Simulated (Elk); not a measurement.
# Cr: a list in the functional

How far do the magnetic results of Cr hang on the functional?

Calculated with Elk 11.2.3 (patched build); several functionals; all-electron APW+lo, Dirac cores, scalar-relativistic bands.

## Step 1: Set-up

The structure is cubic, space group Im-3m (No. 229). The conventional cell has a = 2.969 Å, b = 2.969 Å, c = 2.969 Å, α = 90.00°, β = 90.00°, γ = 90.00°. Nearest to Cr lie 8 Cr at 2.57 Å.

As a file:

```cif
data_structure
_symmetry_space_group_name_H-M 'Im-3m'
_symmetry_Int_Tables_number 229
_cell_length_a 2.9689
_cell_length_b 2.9689
_cell_length_c 2.9689
_cell_angle_alpha 90.000
_cell_angle_beta 90.000
_cell_angle_gamma 90.000
_cell_volume 26.17
loop_
_atom_site_label
_atom_site_type_symbol
_atom_site_symmetry_multiplicity
_atom_site_Wyckoff_symbol
_atom_site_fract_x
_atom_site_fract_y
_atom_site_fract_z
_atom_site_occupancy
Cr1 Cr 2 a 0.00000 0.00000 0.00000 1
```

The cell comes from a database of computed structures and need not be the stable phase.

## Step 2: Set 1 (LDA (Perdew-Wang)), start ferro ++

Each set takes another functional on the same cell and mesh.

Moments are seeded by fields in the spheres (the last three columns under atoms), set against the wanted direction and reduced each loop.

Input file elk.in:

```
tasks
  0

xctype
  3

rgkmax
  7.0

nempty
  14

swidth
  0.005

reducebf
  0.5

epsengy
  1e-05

maxscl
  100

lmaxi
  2

spinpol
  .true.

sppath
  './'

avec
  5.61040667272 0.00000000000 0.00000000000
  0.00000000000 5.61040667272 0.00000000000
  0.00000000000 0.00000000000 5.61040667272

atoms
  1
  'Cr.in'
  2
  0.0000000000 0.0000000000 0.0000000000   0.000000 0.000000 -0.125000
  0.5000000000 0.5000000000 0.5000000000   0.000000 0.000000 -0.125000

ngridk
  8 8 8
```

On the command line:

```console
OMP_NUM_THREADS=2 elk
```

Numbers of over 12 decimals in the logs are rounded to 6 here.

The program printed:

```text
Info(gndstate): no moment of its own; a second start begins; STATE.OUT holds the state before
Info(gndstate): the second start gave no lower state; one of another order, or behind a
 stronger field, isn't excluded

--- INFO.OUT ---
┌─────────────────────────┐
│ Elk code version 11.2.3 │
└─────────────────────────┘

All units are atomic (Hartree, Bohr, etc.)

┌─────────────────────────────────────────────────┐
│ Ground-state run starting from atomic densities │
└─────────────────────────────────────────────────┘

Lattice vectors :
   5.610406673       0.000000000       0.000000000
   0.000000000       5.610406673       0.000000000
   0.000000000       0.000000000       5.610406673

Species : 1 (Cr)
 parameters loaded from : Cr.in
 name : chromium
 nuclear charge    :   -24.00000000
 electronic charge :    24.00000000
 atomic mass :    94783.09202
 muffin-tin radius :    2.400000000
 number of radial points in muffin-tin :    497
 inner part over the whole radius :   0.9857795597E-02
 number on inner part of muffin-tin    :    350
 approximate nuclear radius :   0.6987106690E-04
 number of mesh points to nuclear radius :    165
 atomic positions (lattice), magnetic fields (Cartesian) :
  1 :   0.00000000  0.00000000  0.00000000    0.00000000  0.00000000 -0.12500000
  2 :   0.50000000  0.50000000  0.50000000    0.00000000  0.00000000 -0.12500000

Total number of atoms per unit cell :    2
Total muffin-tin volume :    115.8116716
 ratio of muffin-tin to unit cell volume :   0.6557968146

Spin treatment :
 spin-polarised
 global magnetic field (Cartesian) :    0.000000000       0.000000000       0.000000000
 collinear magnetisation in z-direction

Number of Bravais lattice symmetries :   48
Number of crystal symmetries         :   96
Crystal has inversion symmetry
Real symmetric eigensolver will be used

k-point grid :      8     8     8
k-point offset :    0.000000000       0.000000000       0.000000000
k-point set is reduced with full crystal symmetry group
Total number of k-points :       35

Muffin-tin radius times maximum |G+k| :    7.000000000
 using average radius
Maximum |G+k| for APW functions       :    2.916666667
Maximum (1/2)|G+k|²                   :    4.253472222
Maximum |G| for potential and density :    12.00000000
Constant for pseudocharge density :    7
 order of it for each species :   14
 order of it for pair densities of each species (exact exchange by exxq0 0: 14) :   10
Radial integration step length :    1

G-vector grid sizes :     24    24    24
Number of G-vectors :     5137

Maximum angular momentum used for
 APW functions            :    8
 outer part of muffin-tin :    6
 inner part of muffin-tin :    2

Number of empty states         :     28
Total number of valence states :     86
Total number of core states    :     20

Third-order local-orbitals added for an l without core states : T
Total number of local-orbitals :     46

Exchange-correlation functional :      3     0     0
 Perdew-Wang/Ceperley-Alder, Phys. Rev. B 45, 13244 (1992)
 gradient requirement :    0
 local density approximation (LDA)

Smearing type :    3
 Fermi-Dirac
Smearing width :   0.5000000000E-02
Effective electronic temperature (K) :    1578.875124

Mixing type :    3
 Broyden mixing, J. Phys. A: Math. Gen. 17, L317 (1984)

Kohn-Sham potential initialised from atomic data

┌──────────────────────────────┐
│ Self-consistent loop started │
└──────────────────────────────┘

┌─────────────────┐
│ Loop number : 1 │
└─────────────────┘

Energies :
 Fermi                       :     0.275579
 sum of occupied eigenvalues :     -1219.9383989866
 electron kinetic            :      2108.6263445468
 core electron kinetic       :      1919.2425449712
 Coulomb                     :     -4114.0528395752
 Coulomb potential           :     -3223.0550674706
 nuclear-nuclear             :     -373.62683113473
 electron-nuclear            :     -4272.4738906391
 Hartree                     :      532.04788219864
 Madelung                    :     -2502.5253058399
 xc potential                :     -105.45073434310
 xc effective B-field        :    -0.17774521114233E-01
 external B-field            :      0.000000
 exchange                    :     -88.342305200088
 correlation                 :     -3.992850
 electron entropic           :    -0.53482024348788E-02
 total energy                :     -2097.7669988026
 (external B-field energy excluded from total)

Density of states at Fermi energy :    65.64810711
 (states/Hartree/unit cell)

Estimated indirect band gap :   0.9785049256E-03
 from k-point 12 to k-point 8
Estimated direct band gap   :   0.3772582764E-02
 at k-point 7

Charges :
 core                        :    20.00000000
 valence                     :    28.00000000
 interstitial                :    2.858692351
 muffin-tins (core leakage)
  species : 1 (Cr)
   atom 1                    :    22.57065382     ( -0.3576937869E-05)
   atom 2                    :    22.57065382     ( -0.3576937869E-05)
 total in muffin-tins        :    45.14130765
 total calculated charge     :    47.99982063
 total charge                :    48.00000000
 error                       :   0.1793694903E-03

Moments :
 interstitial                :  -0.4719052576E-01
 muffin-tins
  species : 1 (Cr)
   atom 1                    :   0.6786500202
   atom 2                    :   0.6786500202
 total in muffin-tins        :    1.357300040
 total moment                :    1.310109515

[... earlier loops left out ...]

┌──────────────────┐
│ Loop number : 39 │
└──────────────────┘

Energies :
 Fermi                       :     0.308184
 sum of occupied eigenvalues :     -1221.2220629359
 electron kinetic            :      2120.1406942975
 core electron kinetic       :      1919.1712170156
 Coulomb                     :     -4124.5155378546
 Coulomb potential           :     -3217.8092101500
 nuclear-nuclear             :     -373.62683113473
 electron-nuclear            :     -4298.9383632613
 Hartree                     :      548.04965654147
 Madelung                    :     -2515.6109327796
 xc potential                :     -123.55354708346
 xc effective B-field        :    -0.13966249142279E-12
 external B-field            :      0.000000
 exchange                    :     -89.336818253927
 correlation                 :     -4.027124
 electron entropic           :    -0.41037903329513E-02
 total energy                :     -2097.7428897474
 (external B-field energy excluded from total)

Density of states at Fermi energy :    46.86139962
 (states/Hartree/unit cell)

Estimated indirect band gap :   0.2094435643E-02
 from k-point 16 to k-point 9
Estimated direct band gap   :   0.1232289462E-01
 at k-point 8

Charges :
 core                        :    20.00000000
 valence                     :    28.00000000
 interstitial                :    2.279096086
 muffin-tins (core leakage)
  species : 1 (Cr)
   atom 1                    :    22.86045196     ( -0.3576939887E-05)
   atom 2                    :    22.86045196     ( -0.3576939887E-05)
 total in muffin-tins        :    45.72090391
 total calculated charge     :    47.99981584
 total charge                :    48.00000000
 error                       :   0.1841610462E-03

Moments :
 interstitial                :   0.1442124104E-05
 muffin-tins
  species : 1 (Cr)
   atom 1                    :   0.3641120923E-06
   atom 2                    :   0.3641120923E-06
 total in muffin-tins        :   0.7282241845E-06
 total moment                :   0.2170348289E-05

┌──────────────────────────────┐
│ Self-consistent loop stopped │
└──────────────────────────────┘

Wrote STATE.OUT
```

Run time: 1.7 min. Hardware: 2 threads of Intel Xeon 6975P-C (Granite Rapids), shared host; peak memory 0.08 GiB; 2.9 min of CPU time.

The moments died away, and this build then starts once more from a stronger push, within the same count of loops. That gave no lower state.

This step gave:

```
final state : non-magnetic
```

After 39 cycles the seed has died away: no moment is left.

## Step 3: Set 1 (LDA (Perdew-Wang)), start antiferro +-

The second start gives the energy difference between the two end states, the quantity that is followed from set to set.

Edit elk.in of step 2 so:

```diff
@@ -43,3 +43,3 @@
   0.0000000000 0.0000000000 0.0000000000   0.000000 0.000000 -0.125000
-  0.5000000000 0.5000000000 0.5000000000   0.000000 0.000000 -0.125000
+  0.5000000000 0.5000000000 0.5000000000   0.000000 0.000000 0.125000
```

On the command line:

```console
OMP_NUM_THREADS=2 elk
```

The program printed:

```text
┌─────────────────────────┐
│ Elk code version 11.2.3 │
└─────────────────────────┘

All units are atomic (Hartree, Bohr, etc.)

┌─────────────────────────────────────────────────┐
│ Ground-state run starting from atomic densities │
└─────────────────────────────────────────────────┘

Lattice vectors :
   5.610406673       0.000000000       0.000000000
   0.000000000       5.610406673       0.000000000
   0.000000000       0.000000000       5.610406673

Species : 1 (Cr)
 muffin-tin radius :    2.400000000
 atomic positions (lattice), magnetic fields (Cartesian) :
  1 :   0.00000000  0.00000000  0.00000000    0.00000000  0.00000000 -0.12500000
  2 :   0.50000000  0.50000000  0.50000000    0.00000000  0.00000000  0.12500000

Total number of atoms per unit cell :    2
Total muffin-tin volume :    115.8116716
 ratio of muffin-tin to unit cell volume :   0.6557968146

Spin treatment :
 spin-polarised
 global magnetic field (Cartesian) :    0.000000000       0.000000000       0.000000000
 collinear magnetisation in z-direction

Number of Bravais lattice symmetries :   48
Number of crystal symmetries         :   96
Crystal has inversion symmetry
Real symmetric eigensolver will be used

k-point grid :      8     8     8
k-point offset :    0.000000000       0.000000000       0.000000000
k-point set is reduced with full crystal symmetry group
Total number of k-points :       35

Muffin-tin radius times maximum |G+k| :    7.000000000
 using average radius
Maximum |G+k| for APW functions       :    2.916666667
Maximum (1/2)|G+k|²                   :    4.253472222
Maximum |G| for potential and density :    12.00000000
Constant for pseudocharge density :    7
 order of it for each species :   14
[...]
┌──────────────────┐
│ Loop number : 19 │
└──────────────────┘

Energies :
 Fermi                       :     0.309231
 sum of occupied eigenvalues :     -1221.0319097992
 electron kinetic            :      2120.2240834402
 core electron kinetic       :      1919.1774206451
 Coulomb                     :     -4124.5659227856
 Coulomb potential           :     -3217.6547362884
 nuclear-nuclear             :     -373.62683113473
 electron-nuclear            :     -4299.2005135332
 Hartree                     :      548.26142188234
 Madelung                    :     -2515.7385546414
 xc potential                :     -123.55731133944
 xc effective B-field        :    -0.43946261895696E-01
 external B-field            :      0.000000
 exchange                    :     -89.375707456620
 correlation                 :     -4.023418
 electron entropic           :    -0.27719730069608E-02
 total energy                :     -2097.7437365885
 (external B-field energy excluded from total)

Density of states at Fermi energy :    30.30771639
 (states/Hartree/unit cell)

Estimated indirect band gap :   0.1525459229E-02
 from k-point 4 to k-point 14
Estimated direct band gap   :   0.1390188500E-01
 at k-point 14

Charges :
 core                        :    20.00000000
 valence                     :    28.00000000
 interstitial                :    2.269020625
 muffin-tins (core leakage)
  species : 1 (Cr)
   atom 1                    :    22.86548969     ( -0.3576940260E-05)
   atom 2                    :    22.86548969     ( -0.3576940260E-05)
 total in muffin-tins        :    45.73097938
 total calculated charge     :    47.99979352
 total charge                :    48.00000000
 error                       :   0.2064833686E-03

Moments :
 interstitial                :  -0.3134249996E-17
 muffin-tins
  species : 1 (Cr)
   atom 1                    :    1.134763655
   atom 2                    :   -1.134763655
 total in muffin-tins        :    0.000000000
 total moment                :  -0.3134249996E-17

┌──────────────────────────────┐
│ Self-consistent loop stopped │
└──────────────────────────────┘

Wrote STATE.OUT
```

Wall time 45 s (2 threads); peak memory 0.09 GiB; 85 s of CPU time.

Numbers from this step:

| Quantity | Value |
| --- | --- |
| magnetization | 0 μB |
| final state | antiferromagnetic |
| largest moment | 1.135 μB |

This start lies -11.5 meV a seeded atom from the first; its largest moment is 1.13 μB.

## Step 4: Set 2 (PBE), start ferro ++

Edit elk.in of step 3 so:

```diff
@@ -4,3 +4,3 @@
 xctype
-  3
+  20
 
@@ -43,3 +43,3 @@
   0.0000000000 0.0000000000 0.0000000000   0.000000 0.000000 -0.125000
-  0.5000000000 0.5000000000 0.5000000000   0.000000 0.000000 0.125000
+  0.5000000000 0.5000000000 0.5000000000   0.000000 0.000000 -0.125000
```

On the command line:

```console
OMP_NUM_THREADS=2 elk
```

The program printed:

```text
Info(gndstate): no moment of its own; a second start begins; STATE.OUT holds the state before
Info(gndstate): the second start gave no lower state; one of another order, or behind a
 stronger field, isn't excluded

--- INFO.OUT ---
┌─────────────────────────┐
│ Elk code version 11.2.3 │
└─────────────────────────┘

All units are atomic (Hartree, Bohr, etc.)

┌─────────────────────────────────────────────────┐
│ Ground-state run starting from atomic densities │
└─────────────────────────────────────────────────┘

Lattice vectors :
[...]
total in muffin-tins        :    45.69065639
 total calculated charge     :    47.99981917
 total charge                :    48.00000000
 error                       :   0.1808262673E-03

Moments :
 interstitial                :   0.1453090526E-05
 muffin-tins
  species : 1 (Cr)
   atom 1                    :  -0.5093841765E-06
   atom 2                    :  -0.5093841765E-06
 total in muffin-tins        :  -0.1018768353E-05
 total moment                :   0.4343221727E-06

┌──────────────────────────────┐
│ Self-consistent loop stopped │
└──────────────────────────────┘

Wrote STATE.OUT

[key lines of the parts left out:]
total energy                :     -2101.7675319680
```

It took 2.4 min on 2 threads; peak memory 0.13 GiB.

The moments died away, and this build then starts once more from a stronger push, within the same count of loops. That gave no lower state.

Numbers from this step:

```yaml
final_state: non-magnetic
```

After 39 cycles the seed has died away: no moment is left.

## Step 5: Set 2 (PBE), start antiferro +-

Edit elk.in of step 4 so:

```diff
@@ -43,3 +43,3 @@
   0.0000000000 0.0000000000 0.0000000000   0.000000 0.000000 -0.125000
-  0.5000000000 0.5000000000 0.5000000000   0.000000 0.000000 -0.125000
+  0.5000000000 0.5000000000 0.5000000000   0.000000 0.000000 0.125000
```

On the command line:

```console
OMP_NUM_THREADS=2 elk
```

The program printed:

```text
┌─────────────────────────┐
│ Elk code version 11.2.3 │
└─────────────────────────┘

All units are atomic (Hartree, Bohr, etc.)

┌─────────────────────────────────────────────────┐
│ Ground-state run starting from atomic densities │
└─────────────────────────────────────────────────┘

Lattice vectors :
   5.610406673       0.000000000       0.000000000
   0.000000000       5.610406673       0.000000000
   0.000000000       0.000000000       5.610406673

Species : 1 (Cr)
 muffin-tin radius :    2.400000000
[...]
atom 2                    :    22.85595420     ( -0.2234891721E-06)
 total in muffin-tins        :    45.71190841
 total calculated charge     :    47.99977752
 total charge                :    48.00000000
 error                       :   0.2224762091E-03

Moments :
 interstitial                :  -0.6885553059E-17
 muffin-tins
  species : 1 (Cr)
   atom 1                    :    1.714015569
   atom 2                    :   -1.714015569
 total in muffin-tins        :    0.000000000
 total moment                :  -0.6885553059E-17

┌──────────────────────────────┐
│ Self-consistent loop stopped │
└──────────────────────────────┘

Wrote STATE.OUT

[key lines of the parts left out:]
total energy                :     -2101.7721631105
```

It took 71 s on 2 threads; peak memory 0.13 GiB; 2.1 min of CPU time.

Read from the output:

```
magnetization  : 0 μB
final state    : antiferromagnetic
largest moment : 1.714 μB
```

This start lies -63.0 meV a seeded atom from the first, a change of -51.5 meV since set 1; its largest moment is 1.71 μB.

## Step 6: Set 3 (PBEsol), start ferro ++

Edit elk.in of step 5 so:

```diff
@@ -4,3 +4,3 @@
 xctype
-  20
+  22
 
@@ -43,3 +43,3 @@
   0.0000000000 0.0000000000 0.0000000000   0.000000 0.000000 -0.125000
-  0.5000000000 0.5000000000 0.5000000000   0.000000 0.000000 0.125000
+  0.5000000000 0.5000000000 0.5000000000   0.000000 0.000000 -0.125000
```

On the command line:

```console
OMP_NUM_THREADS=2 elk
```

The program printed:

```text
Info(gndstate): no moment of its own; a second start begins; STATE.OUT holds the state before
Info(gndstate): the second start gave no lower state; one of another order, or behind a
 stronger field, isn't excluded

--- INFO.OUT ---
┌─────────────────────────┐
│ Elk code version 11.2.3 │
└─────────────────────────┘

All units are atomic (Hartree, Bohr, etc.)

┌─────────────────────────────────────────────────┐
│ Ground-state run starting from atomic densities │
└─────────────────────────────────────────────────┘

Lattice vectors :
[...]
total in muffin-tins        :    45.69230004
 total calculated charge     :    47.99981551
 total charge                :    48.00000000
 error                       :   0.1844869743E-03

Moments :
 interstitial                :   0.1138286079E-05
 muffin-tins
  species : 1 (Cr)
   atom 1                    :   0.1903234556E-06
   atom 2                    :   0.1903234556E-06
 total in muffin-tins        :   0.3806469111E-06
 total moment                :   0.1518932990E-05

┌──────────────────────────────┐
│ Self-consistent loop stopped │
└──────────────────────────────┘

Wrote STATE.OUT

[key lines of the parts left out:]
total energy                :     -2099.6636220636
```

Run time: 2.5 min. Hardware: 2 threads; peak memory 0.14 GiB.

The moments died away, and this build then starts once more from a stronger push, within the same count of loops. That gave no lower state.

This step gave:

| Property | Result |
| --- | --- |
| final state | non-magnetic |

After 40 cycles the seed has died away: no moment is left.

[end of part 1 of 2]

[Logs and program files are shortened in this print: banners, set-up blocks, solver, clock and traceback lines can be left out without a mark of their own.]

[Logs are printed without paths, hosts, clocks, repeated set-up lines and the standing remarks that a program may print on its own settings, such as how far it seeks lower states.]

[Hosts, paths, dates, database ids (printed as entryN), source tags and the programs' standing remarks are cut or masked in the printed files.]

[Where a cell is said to come from a database of computed structures, the database is the Materials Project.]
